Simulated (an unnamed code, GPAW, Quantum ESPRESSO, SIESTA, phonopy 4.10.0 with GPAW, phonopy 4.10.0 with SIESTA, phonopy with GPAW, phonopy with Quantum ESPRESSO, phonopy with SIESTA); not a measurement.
# Rb3SI (Pm-3m): modes at Γ in several programs, part 3 of 3

Wanted: relaxed cell and Γ modes of Rb3SI (Pm-3m), from more than one program.

Quantum ESPRESSO 7.5; DFT PBE, plane waves, GBRV ultrasoft pseudopotentials (first level; the others are named where they enter).

So far, highest optical zone-centre mode (no LO-TO term) (cm⁻¹): step 5 (force constants by phonopy, Quantum ESPRESSO PBE (own cell)) 174; step 8 (force constants by phonopy, GPAW PBE (own cell)) 174.

The structure was built from a prototype and need not be the compound's stable phase.

**12. From forces to phonons, SIESTA PBE SZP (own cell)**

Level of this step: DFT PBE, numerical atomic orbitals (SZP), PseudoDojo norm-conserving pseudopotentials converted to PSML (phonopy 4.10.0 with SIESTA).

phonons.py reads:

```python
import numpy as np
import phonopy

ph = phonopy.load('phonopy_disp.yaml', produce_fc=False, is_nac=False)
f = np.load('forces.npy')
ph.forces = f - f.mean(axis=1, keepdims=True)
ph.produce_force_constants()
ph.symmetrize_force_constants()
ph.run_qpoints([[0, 0, 0]])
print('THz', np.round(ph.qpoints.frequencies[0], 3))
ph.set_irreps([0, 0, 0], degeneracy_tolerance=0.05)
ph.show_irreps()
```

Launch:

```console
python phonons.py
```

The program printed:

```text
THz [-1.922 -1.922 -1.922 -0.87  -0.87  -0.87  -0.    -0.     0.     1.962
  1.962  1.962  5.691  5.691  5.691]

-------------------------------
  Irreducible representations
-------------------------------
q-point: [0. 0. 0.]
Point group: m-3m
Point group at q-point: m-3m

Original rotation matrices:

     1         2         3         4         5         6
 --------  --------  --------  --------  --------  --------
  1  0  0  -1  0  0   0 -1  0   0  1  0  -1  0  0   1  0  0
  0  1  0   0 -1  0   1  0  0  -1  0  0   0 -1  0   0  1  0
  0  0  1   0  0 -1   0  0  1   0  0 -1   0  0  1   0  0 -1

     7         8         9        10        11        12
 --------  --------  --------  --------  --------  --------
[...]
13        14        15        16        17        18
 --------  --------  --------  --------  --------  --------
[...]
37        38        39        40        41        42
[...]
43        44        45        46        47        48
[...]
Transformation matrix:

 1.000  0.000  0.000
 0.000  1.000  0.000
[...]
C2        sgd       C3        S6        C4        S4
[...]
C3        S6        C2        sgd       C3        S6
[...]
C4        S4        C3        S6        C4        S4
[...]
C3        S6        C2        sgd       C3        S6
 --------  --------  --------  --------  --------  --------
[...]
C2        sgd       C3        S6        C4        S4
 --------  --------  --------  --------  --------  --------
[...]
0  0 -1   0  0  1   0  0 -1   0  0  1   0  0 -1   0  0  1
  0 -1  0   0  1  0  -1  0  0   1  0  0   0  1  0   0 -1  0

Character table:

  1 (  -1.922): T2u
    ( 3,   0.0) ( 3, 180.0) ( 1, 180.0) ( 1,   0.0) ( 1, 180.0) ( 1,   0.0)
    ( 1, 180.0) ( 1,   0.0) ( 1, 180.0) ( 1,   0.0) ( 1,   0.0) ( 1, 180.0)
    ( 1, 180.0) ( 1,   0.0) ( 1,   0.0) ( 1, 180.0) ( 0,   0.0) ( 0,   0.0)
[...]
4 (  -0.870): T1u
[...]
7 (  -0.000): T1u
[...]
10 (   1.962): T1u
[...]
13 (   5.691): T1u
[...]
( 0,   0.0) ( 0,   0.0) ( 1, 180.0) ( 1,   0.0) ( 0,   0.0) ( 0,   0.0)
    ( 1, 180.0) ( 1,   0.0) ( 0,   0.0) ( 0,   0.0) ( 1,   0.0) ( 1, 180.0)
```

Worked out from the results:

```
highest optical zone-centre mode (no LO-TO term) : 189.8 cm⁻¹
lowest optical zone-centre mode                  : -64.11 cm⁻¹
```

No LO-TO term; unit eigenvectors of the mass-weighted matrix. Modes at Γ, with each element's share of the kinetic energy (negative means imaginary):

```
mode  frequency (cm⁻¹)  symmetry  I %  S %  Rb %
   1             -64.1       T2u    0    0   100
   2             -64.1       T2u    0    0   100
   3             -64.1       T2u    0    0   100
   4             -29.0       T1u   61    0    39
   5             -29.0       T1u   61    0    39
   6             -29.0       T1u   61    0    39
   7               0.0       T1u   31    8    62
   8               0.0       T1u   31    8    62
   9               0.0       T1u   31    8    62
  10              65.4       T1u    8   20    72
  11              65.4       T1u    8   20    72
  12              65.4       T1u    8   20    72
  13             189.8       T1u    0   72    28
  14             189.8       T1u    0   72    28
  15             189.8       T1u    0   72    28
```

Displacements in mode 2 (-64.1 cm⁻¹), the largest set to 1:
```
I1   0.00  0.00  0.00
S2   0.00  0.00  0.00
Rb3  0.03  0.13  0.00
Rb4 -0.03  0.00 -1.00
Rb5  0.00 -0.13  1.00
```

Displacements in mode 4 (-29.0 cm⁻¹), the largest set to 1:
```
I1  -0.24 -0.31  1.00
S2   0.01  0.01 -0.02
Rb3  0.17  0.21 -0.12
Rb4  0.17  0.04 -0.68
Rb5  0.03  0.21 -0.68
```

The highest optical mode goes from 174 cm⁻¹ in the first level to 190 cm⁻¹, in a cell 8.4 % larger.

**13. The two compared: Quantum ESPRESSO PBE GBRV ultrasoft 40 (own cell) and SIESTA PBE SZP (own cell)**

Worked out from the results:

```
root-mean-square difference : 27.45 cm⁻¹
largest difference          : 52.31 cm⁻¹
```

Optical modes, paired by symmetry label. Frequencies side by side, by row:

```
q (reciprocal lattice)  mode  Quantum ESPRESSO PBE GBRV ultrasoft 40 (own cell) (cm⁻¹)  SIESTA PBE SZP (own cell) (cm⁻¹)
                 0 0 0     1                                                    -25.47                            -29.03
                 0 0 0     2                                                    -25.47                            -29.03
                 0 0 0     3                                                    -25.47                            -29.03
                 0 0 0     4                                                     -11.8                            -64.11
                 0 0 0     5                                                     -11.8                            -64.11
                 0 0 0     6                                                     -11.8                            -64.11
                 0 0 0    10                                                     61.61                             65.44
                 0 0 0    11                                                     61.61                             65.44
                 0 0 0    12                                                     61.61                             65.44
                 0 0 0    13                                                       174                             189.8
                 0 0 0    14                                                       174                             189.8
                 0 0 0    15                                                       174                             189.8
```

The largest difference on the solved modes is 52.3 cm⁻¹, 30 % of the first level's highest frequency, on a mode that goes from 12i to 64i cm⁻¹.

**14. Forces on displaced atoms, GPAW PBE szp(dzp)**

Atomic orbitals (szp(dzp)) on a grid make a smaller and less complete basis than plane waves.

This step: DFT PBE, scalar-relativistic, numerical atomic orbitals (szp(dzp)), GPAW PAW setups (GPAW 26.7.0).

forces.py reads:

```python
import os
import numpy as np
from ase.io import read, write
from gpaw import GPAW, FermiDirac
from glob import glob
from ase.parallel import parprint, world

def calculator(label):
    return GPAW(mode='lcao', basis='szp(dzp)', h=0.14, xc='PBE', kpts={'size': (4, 4, 4), 'gamma': True},
                occupations=FermiDirac(0.01), convergence={'density': 1e-7}, maxiter=200, txt=label + '.txt')

forces = []
for name in sorted(glob('POSCAR-*')):
    atoms = read(name, format='vasp')
    atoms.calc = calculator(name.replace('POSCAR', 'disp'))
    forces.append(atoms.get_forces())
    parprint(name, 'energy', round(atoms.get_potential_energy(), 6), 'eV  largest force', round(float(abs(forces[-1]).max()), 5), 'eV/A', flush=True)
if world.rank == 0:
    np.save('forces.npy', np.array(forces))
```

POSCAR reads:

```
I  S  Rb
 1.0000000000000000
     6.3431790999999977    0.0000000000000000    0.0000000000000000
     0.0000000000000000    6.3431790999999977    0.0000000000000000
     0.0000000000000000    0.0000000000000000    6.3431790999999977
 I   S   Rb 
   1   1   3
Direct
  0.0000000000000000  0.0000000000000000  0.0000000000000000
  0.5000000000000000  0.5000000000000000  0.5000000000000000
  0.5000000000000000  0.5000000000000000  0.0000000000000000
  0.5000000000000000  0.0000000000000000  0.5000000000000000
  0.0000000000000000  0.5000000000000000  0.5000000000000000
```

displace.py reads:

```python
import phonopy
from phonopy.interface.calculator import read_crystal_structure, write_supercells_with_displacements

cell, info = read_crystal_structure('POSCAR', interface_mode='vasp')
ph = phonopy.Phonopy(cell, supercell_matrix=[1, 1, 1], primitive_matrix='P')
ph.generate_displacements(distance=0.02)
write_supercells_with_displacements('vasp', ph.supercell, ph.supercells_with_displacements)
ph.save('phonopy_disp.yaml')
print(len(ph.supercells_with_displacements), 'displaced supercells of', len(ph.supercell), 'atoms')
```

Launch:

```console
python displace.py
mpirun -n 2 gpaw python forces.py
```

The program printed:

```text
POSCAR-001 energy -12.29829 eV  largest force 0.00541 eV/A
POSCAR-002 energy -12.297001 eV  largest force 0.10617 eV/A
POSCAR-003 energy -12.297864 eV  largest force 0.07253 eV/A
```

Worked out from the results:

| Item | Value |
| --- | --- |
| net force left over, by displaced cell | 0.00192, 0.02266, 0.0035 eV/Å |

The largest force components lie between 0.0054 and 0.11 eV/Å. The forces don't sum to zero: up to 0.023 eV/Å is left over, a ripple of the grid that the frequencies inherit.

**15. Force constants by phonopy, GPAW PBE szp(dzp)**

phonons.py is that of step 12.

Launch:

```console
python phonons.py
```

The program printed:

```text
THz [-2.912 -2.912 -2.912 -0.     0.     0.     0.331  0.331  0.331  2.173
  2.173  2.173  6.991  6.991  6.991]

-------------------------------
  Irreducible representations
-------------------------------
q-point: [0. 0. 0.]
Point group: m-3m
Point group at q-point: m-3m

Original rotation matrices:

     1         2         3         4         5         6
 --------  --------  --------  --------  --------  --------
  1  0  0  -1  0  0   0 -1  0   0  1  0  -1  0  0   1  0  0
  0  1  0   0 -1  0   1  0  0  -1  0  0   0 -1  0   0  1  0
  0  0  1   0  0 -1   0  0  1   0  0 -1   0  0  1   0  0 -1

     7         8         9        10        11        12
 --------  --------  --------  --------  --------  --------
[...]
13        14        15        16        17        18
 --------  --------  --------  --------  --------  --------
[...]
37        38        39        40        41        42
[...]
43        44        45        46        47        48
[...]
Transformation matrix:

 1.000  0.000  0.000
 0.000  1.000  0.000
[...]
C2        sgd       C3        S6        C4        S4
[...]
C3        S6        C2        sgd       C3        S6
[...]
C4        S4        C3        S6        C4        S4
[...]
C3        S6        C2        sgd       C3        S6
 --------  --------  --------  --------  --------  --------
[...]
C2        sgd       C3        S6        C4        S4
 --------  --------  --------  --------  --------  --------
[...]
0  0 -1   0  0  1   0  0 -1   0  0  1   0  0 -1   0  0  1
  0 -1  0   0  1  0  -1  0  0   1  0  0   0  1  0   0 -1  0

Character table:

  1 (  -2.912): T2u
    ( 3,   0.0) ( 3, 180.0) ( 1, 180.0) ( 1,   0.0) ( 1, 180.0) ( 1,   0.0)
    ( 1, 180.0) ( 1,   0.0) ( 1, 180.0) ( 1,   0.0) ( 1,   0.0) ( 1, 180.0)
    ( 1, 180.0) ( 1,   0.0) ( 1,   0.0) ( 1, 180.0) ( 0,   0.0) ( 0,   0.0)
[...]
4 (  -0.000): T1u
[...]
7 (   0.331): T1u
[...]
10 (   2.173): T1u
[...]
13 (   6.991): T1u
[...]
( 0,   0.0) ( 0,   0.0) ( 1, 180.0) ( 1,   0.0) ( 0,   0.0) ( 0,   0.0)
    ( 1, 180.0) ( 1,   0.0) ( 0,   0.0) ( 0,   0.0) ( 1,   0.0) ( 1, 180.0)
```

Worked out from the results:

```yaml
highest_optical_zone_centre_mode_no_lo_to_term: 233.2 cm⁻¹
lowest_optical_zone_centre_mode: -97.12 cm⁻¹
```

No LO-TO term; unit eigenvectors of the mass-weighted matrix. Modes at Γ, with each element's share of the kinetic energy (negative means imaginary):

```
mode  frequency (cm⁻¹)  symmetry  I %  S %  Rb %
   1             -97.1       T2u    0    0   100
   2             -97.1       T2u    0    0   100
   3             -97.1       T2u    0    0   100
   4               0.0       T1u   31    8    62
   5               0.0       T1u   31    8    62
   6               0.0       T1u   31    8    62
   7              11.1       T1u   60    0    40
   8              11.1       T1u   60    0    40
   9              11.1       T1u   60    0    40
  10              72.5       T1u    9   17    74
  11              72.5       T1u    9   17    74
  12              72.5       T1u    9   17    74
  13             233.2       T1u    0   75    25
  14             233.2       T1u    0   75    25
  15             233.2       T1u    0   75    25
```

Displacements in mode 1 (-97.1 cm⁻¹), the largest set to 1:
```
I1   0.00  0.00  0.00
S2   0.00  0.00  0.00
Rb3 -0.74 -0.24  0.00
Rb4  0.74  0.00  1.00
Rb5  0.00  0.24 -1.00
```

Displacements in mode 13 (233.2 cm⁻¹), the largest set to 1:
```
I1   0.00  0.01 -0.01
S2   0.00 -0.88  1.00
Rb3  0.00  0.00 -0.35
Rb4  0.00  0.31  0.00
Rb5  0.00  0.00  0.00
```

The highest optical mode goes from 174 cm⁻¹ in the first level to 233 cm⁻¹ in the same cell.

**16. The two compared: Quantum ESPRESSO PBE GBRV ultrasoft 40 (own cell) and GPAW PBE szp(dzp)**

Worked out from the results:

```
root-mean-square difference : 55.3 cm⁻¹
largest difference          : 85.32 cm⁻¹
```

Optical modes, paired by symmetry label. Frequencies side by side, by row:

```
q (reciprocal lattice)  mode  Quantum ESPRESSO PBE GBRV ultrasoft 40 (own cell) (cm⁻¹)  GPAW PBE szp(dzp) (cm⁻¹)
                 0 0 0     1                                                    -25.47                     11.05
                 0 0 0     2                                                    -25.47                     11.05
                 0 0 0     3                                                    -25.47                     11.05
                 0 0 0     4                                                     -11.8                    -97.12
                 0 0 0     5                                                     -11.8                    -97.12
                 0 0 0     6                                                     -11.8                    -97.12
                 0 0 0    10                                                     61.61                     72.47
                 0 0 0    11                                                     61.61                     72.47
                 0 0 0    12                                                     61.61                     72.47
                 0 0 0    13                                                       174                     233.2
                 0 0 0    14                                                       174                     233.2
                 0 0 0    15                                                       174                     233.2
```

The largest difference on the solved modes is 85.3 cm⁻¹, 49 % of the first level's highest frequency, on a mode that goes from 12i to 97i cm⁻¹.

**17. All levels side by side**

Results are set side by side.

Optical modes at the zone centre, no LO-TO term. Levels:

```
                                            level  volume (Å³/atom)  highest (cm⁻¹)  median (cm⁻¹)  lowest optical (cm⁻¹)  imaginary modes
Quantum ESPRESSO PBE GBRV ultrasoft 40 (own cell)             51.05             174           24.9                  -25.5                6
                          GPAW PBE 500 (own cell)             51.09           173.6           24.2                  -24.5                6
                        SIESTA PBE SZP (own cell)             55.34           189.8           18.2                  -64.1                6
                                GPAW PBE szp(dzp)             51.05           233.2           41.8                  -97.1                3
```

The highest mode spans 173.6 to 233.2 cm⁻¹ over the rows.

**18. What came out**

| Quantity | Value |
| --- | --- |
| space group after relaxation | Pm-3m |
| highest and lowest optical mode, Quantum ESPRESSO PBE GBRV ultrasoft 40 (own cell) | 174 and -26 cm⁻¹ |
| highest and lowest optical mode, GPAW PBE 500 (own cell) | 174 and -24 cm⁻¹ |
| highest and lowest optical mode, SIESTA PBE SZP (own cell) | 190 and -64 cm⁻¹ |
| highest and lowest optical mode, GPAW PBE szp(dzp) | 233 and -97 cm⁻¹ |
| highest optical zone-centre mode (no LO-TO term) (first level) | 174.0 cm⁻¹ |

In words: With Quantum ESPRESSO PBE the optical modes of Rb3SI at the zone centre run from 25i to 174 cm⁻¹, so the structure is a saddle point at this level. Without the LO-TO term the highest polar mode is the transverse one. In the first level's cell, GPAW PBE szp(dzp) misses Quantum ESPRESSO PBE GBRV ultrasoft 40 by 32 % of its highest frequency (root mean square). Each in its own relaxed cell, GPAW PBE 500 misses Quantum ESPRESSO PBE GBRV ultrasoft 40 by 0.44 %, and SIESTA PBE SZP, the farthest, misses it by 16 % of its highest frequency (root mean square). Of the further levels GPAW PBE 500 (own cell) and SIESTA PBE SZP (own cell) stand closest, 16 % apart by the same measure. Imaginary modes count as negative numbers here; near zero a small change of the force constants moves a frequency far, so these shares overstate differences in soft modes and another measure could rank the levels otherwise. The forces of GPAW PBE szp(dzp) don't sum to zero, a ripple of the grid, which takes part in the differences above. Where modes are paired by rank, a crossing of modes can hide larger changes than these shares show. Every level has imaginary modes at the zone centre, so this structure is a saddle point. No LO-TO term was added to the displaced-cell results, so polar modes near Γ lack their splitting. These are harmonic frequencies at zero temperature: anharmonic shifts and linewidths and thermal expansion are left out. Spin-orbit coupling is left out, which can matter for the heavy elements here. The structure is a hypothetical one, built on a prototype.

[Host names and launcher messages were left out of these logs when they were recorded.]

[Logs are printed without paths, hosts, clocks, repeated set-up lines and the standing remarks that a program may print on its own settings, such as how far it seeks lower states.]

[Hosts, paths, dates, database ids (printed as entryN), source tags and the programs' standing remarks are cut or masked in the printed files.]
